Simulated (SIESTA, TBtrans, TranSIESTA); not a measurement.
# Green-function transport: 5 layers of Al in Cu(100), on the host's in-plane sites (partly relaxed at zero bias, lead layers held), part 2 of 4

Which level of theory is enough for the transmission of 5 layers of Al in Cu(100), on the host's in-plane sites (partly relaxed at zero bias, lead layers held)? The current runs along the third cell vector; the first and last atoms are layers of the leads.

SIESTA 5.4.2, TranSIESTA 5.4.2 and TBtrans 5.4.2; PBE, numerical atomic orbitals (DZP), PseudoDojo norm-conserving files converted to PSML; periodic bulk run (the session's first sound run).

So far. Step 2 (Relaxing the channel): One of the self-consistent cycles on the way hit its cap; the geometry one move past that of the least force is carried on. Step 3 (One principal layer of the lead): SIESTA lists orbital radii in bohr. The longest on the lead's atoms, 6.29 bohr, is 3.33 Å, so two such orbitals overlap up to 6.66 Å; the nearest atoms of layers two apart are 9.28 Å apart. The projectors of the pseudopotentials let the Hamiltonian reach a little farther than the overlap.

In doubt: a PseudoDojo file used here is known to give poor structures and forces, which bears on pressures, cells, forces and phonons.

## 4. Self-consistent junction, 0 V

This step: PBE, numerical atomic orbitals (DZP), PseudoDojo norm-conserving files converted to PSML; open system by non-equilibrium Green functions (TranSIESTA 5.4.2).

System of this step: 5 layers of Al in Cu(100), on the host's in-plane sites as built, then partly relaxed. The cell holds 18 atoms: 13 Cu and 5 Al. Its edges and angles: a = 2.574 Å, b = 2.574 Å, c = 36.102 Å, α = 90.0°, β = 90.0°, γ = 90.0°. Regions: left electrode layer, 4 atoms (4 Cu); scattering region, 10 atoms (5 Cu and 5 Al); right electrode layer, 4 atoms (4 Cu). The structure's axis is c.

The scattering region is made self-consistent with the leads attached; the density comes from a contour in the complex plane, and the charge is free to flow in or out.

Input file DEV.fdf:

```
SystemLabel DEV
NumberOfAtoms 18
NumberOfSpecies 2
%block ChemicalSpeciesLabel
  1 29 Cu
  2 13 Al
%endblock ChemicalSpeciesLabel
LatticeConstant 1.0 Ang
%block LatticeVectors
  2.573869 0.000000 0.000000
  0.000000 2.573869 0.000000
  0.000000 0.000000 36.101746
%endblock LatticeVectors
AtomicCoordinatesFormat Ang
%block AtomicCoordinatesAndAtomicSpecies
  0.000000 0.000000 0.910000 1
  1.286934 1.286934 2.730000 1
  0.000000 0.000000 4.550000 1
  1.286934 1.286934 6.370000 1
  0.000000 0.000000 8.529246 1
  1.286935 1.286935 10.499412 1
  -0.000001 -0.000001 12.262259 2
  1.286934 1.286934 14.489796 2
  0.000000 0.000000 17.141579 2
  1.286934 1.286934 19.791307 2
  -0.000001 -0.000001 22.022014 2
  1.286936 1.286936 23.783701 1
  0.000000 0.000000 25.768392 1
  1.286936 1.286936 27.879022 1
  0.000000 0.000000 29.731746 1
  1.286934 1.286934 31.551746 1
  0.000000 0.000000 33.371746 1
  1.286934 1.286934 35.191746 1
%endblock AtomicCoordinatesAndAtomicSpecies
XC.Functional GGA
XC.Authors PBE
PAO.BasisSize DZP
PAO.EnergyShift 0.01 Ry
PAO.SplitNorm 0.15
Mesh.Cutoff 300 Ry
ElectronicTemperature 300 K
Spin non-polarized
MaxSCFIterations 200
SCF.MustConverge true
SCF.DM.Tolerance 0.002
SCF.H.Tolerance 0.03 eV
TS.SCF.DM.Tolerance 0.0001
TS.SCF.H.Tolerance 2.205e-04 Ry
SCF.Mixer.Method Pulay
SCF.Mixer.Weight 0.05
SCF.Mixer.History 10
WriteMullikenPop 1
%block kgrid.MonkhorstPack
  10 0 0 0.0
  0 10 0 0.0
  0 0 2 0.0
%endblock kgrid.MonkhorstPack
%block TS.Elecs
  Left
  Right
%endblock TS.Elecs
%block TS.Elec.Left
  HS ELEC.TSHS
  DM-init bulk
  chemical-potential Left
  semi-inf-direction -A3
  electrode-position 1
  bulk true
  Eta 0.0001 eV
  Out-of-core true
  tbt.Out-of-core false
%endblock TS.Elec.Left
%block TS.Elec.Right
  HS ELEC.TSHS
  DM-init bulk
  chemical-potential Right
  semi-inf-direction +A3
  electrode-position end -1
  bulk true
  Eta 0.0001 eV
  Out-of-core true
  tbt.Out-of-core false
%endblock TS.Elec.Right
%block TS.ChemPots
  Left
  Right
%endblock TS.ChemPots
%block TS.ChemPot.Left
  mu V/2
  contour.eq
    begin
      C-Left
      T-Left
    end
%endblock TS.ChemPot.Left
%block TS.Contour.C-Left
  part circle
  from -130.0 eV + V/2 to -10 kT + V/2
  points 40
  method g-legendre
%endblock TS.Contour.C-Left
%block TS.Contour.T-Left
  part tail
  from prev to inf
  points 10
  method g-fermi
%endblock TS.Contour.T-Left
%block TS.ChemPot.Right
  mu -V/2
  contour.eq
    begin
      C-Right
      T-Right
    end
%endblock TS.ChemPot.Right
%block TS.Contour.C-Right
  part circle
  from -130.0 eV - V/2 to -10 kT - V/2
  points 40
  method g-legendre
%endblock TS.Contour.C-Right
%block TS.Contour.T-Right
  part tail
  from prev to inf
  points 10
  method g-fermi
%endblock TS.Contour.T-Right
TS.Elecs.Neglect.Principal true
TS.Contours.Eq.Pole 2.5 eV
%block TS.Contours.nEq
  neq
%endblock TS.Contours.nEq
%block TS.Contour.nEq.neq
  part line
  from -|V|/2 - 5 kT to |V|/2 + 5 kT
  delta 0.02 eV
  method mid-rule
%endblock TS.Contour.nEq.neq
Diag.ParallelOverK true
SaveElectrostaticPotential true
DM.UseSaveDM true
SolutionMethod transiesta
TS.Voltage 0 eV
TS.SCF.dQ.Converge false
TS.Contours.nEq.Eta 0.005 eV
```

Started as:

```bash
$ OMP_NUM_THREADS=1 mpirun -n 4 siesta DEV.fdf > dzp.scf0.out
```

Output:

```text
[set-up: chosen lines alone; mixer, timer, moment and ruler lines and repeats of a warning are left out throughout]
                           *  WELCOME TO SIESTA  *
reinit: Reading from file DEV.fdf
reinit: System Label: DEV
Semicore shell(s) with  8 electrons included in the valence for Cu
# WARNING: This information might be incomplete!
siesta: System type = bulk
initatomlists: Number of atoms, orbitals, and projectors:     18   312   324
redata: Spin configuration                          = none
redata: Mesh Cutoff                                 =   300.0000 Ry
redata: Max. number of SCF Iter                     =      200
Total number of electrons:   262.000000
siesta: k-grid: Number of k-points = 116
Electrode: Left has very few k-points in the semi-infinite direction, at least 20 is recommended.
ts: Voltage                                         =    0.0000 Volts
ts: Electronic temperature                          =  300.000000 K
ts: Solution method                                 =    BTD
ts:           >> Electrodes <<
ts: >> Left
ts:   Semi-infinite direction for electrode         = negative wrt. E3
ts:   Chemical shift                                =    0.000000 eV
ts:   Electronic temperature                        =  300.000000 K
ts:   Bulk H, S in electrode region                 =    T
ts: >> Right
ts:   Semi-infinite direction for electrode         = positive wrt. E3
ts:   Chemical shift                                =    0.000000 eV
ts:   Electronic temperature                        =  300.000000 K
ts:   Bulk H, S in electrode region                 =    T
ts:            >> Residual contour <<
ts:    Number of poles                              =   16
ts:          >> Equilibrium contour <<
 Left principal cell is perfect!
 Right principal cell is perfect!
Attempting to read DM, EDM from TSDE file... Failed...
Attempting to read DM from file... Failed...
transiesta: Initialization run using siesta
InitMesh: MESH = 30 x 30 x 384 = 345600
InitMesh: Mesh cutoff (required, used) =   300.000   312.686 Ry
[...]
iscf     Eharris(eV)        E_KS(eV)     FreeEng(eV)     dDmax    Ef(eV) dHmax(eV)
   scf:    1   -23799.272655   -52887.062767   -52887.146470  3.686707  2.997259**********
   scf:    2   456250.371876    82193.839768    82193.836677 77.213226 38.492160**********
   scf:    3  -103213.444427   -50753.913871   -50753.949247 77.232906  5.588404**********
   scf:    4   -70473.848782   -63176.861393   -63176.875264  6.241557  3.759204**********
   scf:    5   -64703.114200   -64063.006519   -64063.016783  0.435817  3.608839**********
   scf:    6   -65387.757655   -64801.427012   -64801.438586  0.140582  3.500628**********
   scf:    7   -58357.065494   -65446.861920   -65446.900205  0.915922  0.972295634.115981
   scf:    8   -30649.071748   -52626.183846   -52626.246766  2.475977 -0.785958**********
   scf:    9   -65907.824225   -60821.351627   -60821.422998  0.921444 -0.467549**********
   scf:   10   -66770.752260   -64691.208275   -64691.258000  1.187790 -0.573990935.081248
   scf:   11   -20637.156308   -47307.717378   -47307.782061  3.167471 -2.179264**********
   scf:   12   -60181.012563   -66892.539299   -66892.554808  4.304727  1.538826434.318091
[... 39 further cycles ...]
ts-scf:   17    -4436.784376    -4437.151352    -4437.151352  0.046861 -1.990177**********
ts-q:         D        E1        C1        E2        C2         dQ
ts-q:     0.034    75.651    -0.031    75.651    -0.061 -0.110E+03
ts-scf:   18    -4436.351246    -4436.508042    -4436.508042  0.045196 -1.990177**********
ts-q:     0.034    75.651    -0.031    75.651    -0.061 -0.110E+03
ts-scf:   19    -4436.471214    -4436.483462    -4436.483462  0.001685 -1.990177**********
ts-q:     0.034    75.651    -0.033    75.651    -0.060 -0.110E+03
ts-scf:   20    -4439.248839    -4438.560459    -4438.560459  0.149807 -1.990177**********
mix: Pulay -- inversion failed, > SVD [rank/size] 6 / 9
ts-q:     0.037    75.651    -0.042    75.651    -0.059 -0.110E+03
ts-scf:   21    -4443.578155    -4445.786829    -4445.786829  0.498110 -1.990177**********
ts-q:     0.035    75.651    -0.037    75.651    -0.058 -0.110E+03
ts-scf:   22    -4443.380227    -4441.418611    -4441.418611  0.313218 -1.990177**********
ts-q:     0.032    75.651    -0.038    75.651    -0.050 -0.110E+03
ts-scf:   23    -4446.688199    -4440.790742    -4440.790742  0.614289 -1.990177592.562191
ts-q:     0.030    75.651    -0.039    75.651    -0.047 -0.110E+03
ts-scf:   24    -4443.697682    -4440.814972    -4440.814972  0.292695 -1.990177 94.581904
ts-q:     0.030    75.651    -0.040    75.651    -0.047 -0.110E+03
ts-scf:   25    -4439.149497    -4441.470016    -4441.470016  0.080873 -1.990177  0.995358
ts-q:     0.030    75.651    -0.040    75.651    -0.047 -0.110E+03
ts-scf:   26    -4441.467074    -4441.464286    -4441.464286  0.000385 -1.990177  0.024521
ts-q:     0.030    75.651    -0.040    75.651    -0.047 -0.110E+03
ts-scf:   27    -4441.464370    -4441.464277    -4441.464277  0.000008 -1.990177  0.019864
ts-q:     0.030    75.651    -0.040    75.651    -0.047 -0.110E+03
ts-scf:   28    -4441.465287    -4441.464409    -4441.464409  0.000038 -1.990177  0.000593
SCF Convergence by DM+H criterion
max |DM_out - DM_in|         :     0.0000378131
max |H_out - H_in|      (eV) :     0.0005932544
     Q(TS) - Q(dev)          :  -110.4062938032
SCF cycle converged after 28 iterations
[...]
siesta: E_KS(eV) =             7211.1530
[...]
Max 9239.411631    constrained
[...]
Max 9239.411631    constrained
[...]
transiesta: Charge distribution, target =    262.00000
Total charge                  [Q]  :    151.59371
Device                        [D]  :      0.02986
Left                          [E1] :    75.65103
Left                 / device [C1] :    -0.04005
Right                         [E2] :    75.65103
Right                / device [C2] :    -0.04713
Other                         [O]  :      0.34897
Excess charge                [dQ]  : -1.10406E+02
[...]
siesta: Final energy (eV):
siesta:  Band Struct. = -116168.238016
siesta:       Kinetic =   18917.483124
siesta:       Hartree = -175934.129563
siesta:         Edftu =       0.000000
siesta:       Eso     =       0.000000
siesta:    Ext. field =       0.000000
siesta:         Exch. =   -5379.909067
siesta:         Corr. =    -272.836915
siesta:     Bulk bias =       0.000000
siesta:   Exch.-corr. =   -5652.745982
siesta:  Ion-electron =    -154.160810
siesta:       Ion-ion =  170034.706207
siesta:       Ekinion =       0.000000
siesta: D3 dispersion =       0.000000
siesta:         Total =    7211.152977
ts:         E-dN  =       0.000000
ts:     Band Stru =      87.140248
ts:       Kinetic =       1.167830
ts:      Ion-elec =    7109.537099
ts:         Total =   -4441.464409
siesta:         Fermi =      -1.990177
siesta: Atomic forces (eV/Ang):
siesta:      1    0.000013    0.000013    0.930333
siesta:      2   -0.000114   -0.000114  -46.097632
siesta:      3    0.000405    0.000405  -31.975345
siesta:      4   -0.000200   -0.000200 -134.230954
siesta:      5    0.000004    0.000004-6784.931287
siesta:      6   -0.000142   -0.000142 -344.645836
siesta:      7    0.000053    0.000053  391.922274
siesta:      8    0.000003    0.000003  107.123511
siesta:      9   -0.000001   -0.000001 -314.286444
siesta:     10    0.000000    0.000000 -730.547823
siesta:     11    0.000089    0.000089-1013.737941
siesta:     12    0.000403    0.000403-3624.198029
siesta:     13    0.000431    0.000431 2902.702120
siesta:     14   -0.000294   -0.000294 9239.411631
siesta:     15    0.000639    0.000639  240.336529
siesta:     16   -0.000851   -0.000851   -5.775697
siesta:     17    0.000419    0.000419   97.257898
siesta:     18   -0.000092   -0.000092   49.765545
siesta: ----------------------------------------
siesta:    Tot    0.000766    0.000766   -0.977146
[...]
WARNING: BASIS_ENTHALPY and BASIS_HARRIS_ENTHALPY files are deprecated. They will be removed in future releases.
[...]
Mulliken Atomic Populations:
Atom #   charge [q] valence [e]  Species
     1    -0.000001   19.000001  Cu
     2    -0.000182   19.000182  Cu
     3    -0.016119   19.016119  Cu
     4     0.210812   18.789188  Cu
     5    19.007420   -0.007420  Cu
     6    19.000331   -0.000331  Cu
     7     2.999856    0.000144  Al
     8     2.999974    0.000026  Al
     9     3.000003   -0.000003  Al
    10     2.999957    0.000043  Al
    11     2.999887    0.000113  Al
    12    18.999956    0.000044  Cu
    13    19.000621   -0.000621  Cu
    14    19.005729   -0.005729  Cu
    15     0.224614   18.775386  Cu
    16    -0.026488   19.026488  Cu
    17    -0.000078   19.000078  Cu
    18     0.000001   18.999999  Cu
--------------------
 Total   110.406294
[...]
Job completed
Job completed
```

The job ended after 5.5 min (4 MPI ranks of Arm Neoverse V2, shared host; peak memory 1.1 GiB).

The run finished; it serves as a test, and its numbers are not taken as the result.

The cycle met its tolerances with 110 electrons missing, so this case is not a sound solution and its transmission is not used. The charge balance is the check that shows it.

## 5. The junction at zero bias, case periodic cell

This step: PBE, numerical atomic orbitals (DZP), PseudoDojo norm-conserving files converted to PSML; periodic run of the junction (SIESTA 5.4.2).

Changed here: periodic cell. A periodic run needs no contour and no self-energies in its cycle; at zero bias it agrees with the open one where the leads screen well.

Edit DEV.fdf of step 4 so:

```diff
@@ -44,6 +44,4 @@
 SCF.MustConverge true
-SCF.DM.Tolerance 0.002
-SCF.H.Tolerance 0.03 eV
-TS.SCF.DM.Tolerance 0.0001
-TS.SCF.H.Tolerance 2.205e-04 Ry
+SCF.DM.Tolerance 0.0001
+SCF.H.Tolerance 0.001 eV
 SCF.Mixer.Method Pulay
@@ -141,5 +139,3 @@
 DM.UseSaveDM true
-SolutionMethod transiesta
-TS.Voltage 0 eV
-TS.SCF.dQ.Converge false
-TS.Contours.nEq.Eta 0.005 eV
+SolutionMethod diagon
+TS.HS.Save true
```

Started as:

```bash
$ OMP_NUM_THREADS=1 mpirun -n 4 siesta DEV.fdf > periodic.scf0.out
```

Output:

```text
[...]
initatomlists: Number of atoms, orbitals, and projectors:     18   312   324
siesta: k-grid: Number of k-points = 116
Attempting to read DM from file... Failed...
InitMesh: MESH = 30 x 30 x 384 = 345600
[...]
iscf     Eharris(eV)        E_KS(eV)     FreeEng(eV)     dDmax    Ef(eV) dHmax(eV)
[...]
scf:   44   -67372.210710   -67372.210711   -67372.225052  0.000063 -2.326790  0.001541
   scf:   45   -67372.210712   -67372.210712   -67372.225052  0.000060 -2.326767  0.001166
   scf:   46   -67372.210710   -67372.210711   -67372.225052  0.000048 -2.326853  0.001004
   scf:   47   -67372.210708   -67372.210709   -67372.225052  0.000039 -2.326918  0.000386
[...]
SCF Convergence by DM+H criterion
max |DM_out - DM_in|         :     0.0000394821
max |H_out - H_in|      (eV) :     0.0003862751
SCF cycle converged after 47 iterations
siesta:         Total =  -67372.210709
siesta:         Fermi =      -2.326918
Job completed
```

Elapsed: 3.4 min, on 4 MPI ranks; peak memory 1.1 GiB.

Counted from each run's Fermi level, the end layer's on-site energies lie 0.11 eV from those of the bulk electrode, a step that scatters a little. The largest force on an atom between the electrode layers is 0.85 eV/Å.

[end of part 2 of 4]

[Logs are printed without paths, hosts, clocks, repeated set-up lines and the standing remarks that a program may print on its own settings, such as how far it seeks lower states.]

[Hosts, paths, dates, database ids (printed as entryN), source tags and the programs' standing remarks are cut or masked in the printed files.]

[The hand estimate by Mott's formula is printed only where it lies within 25 % of the full integral.]
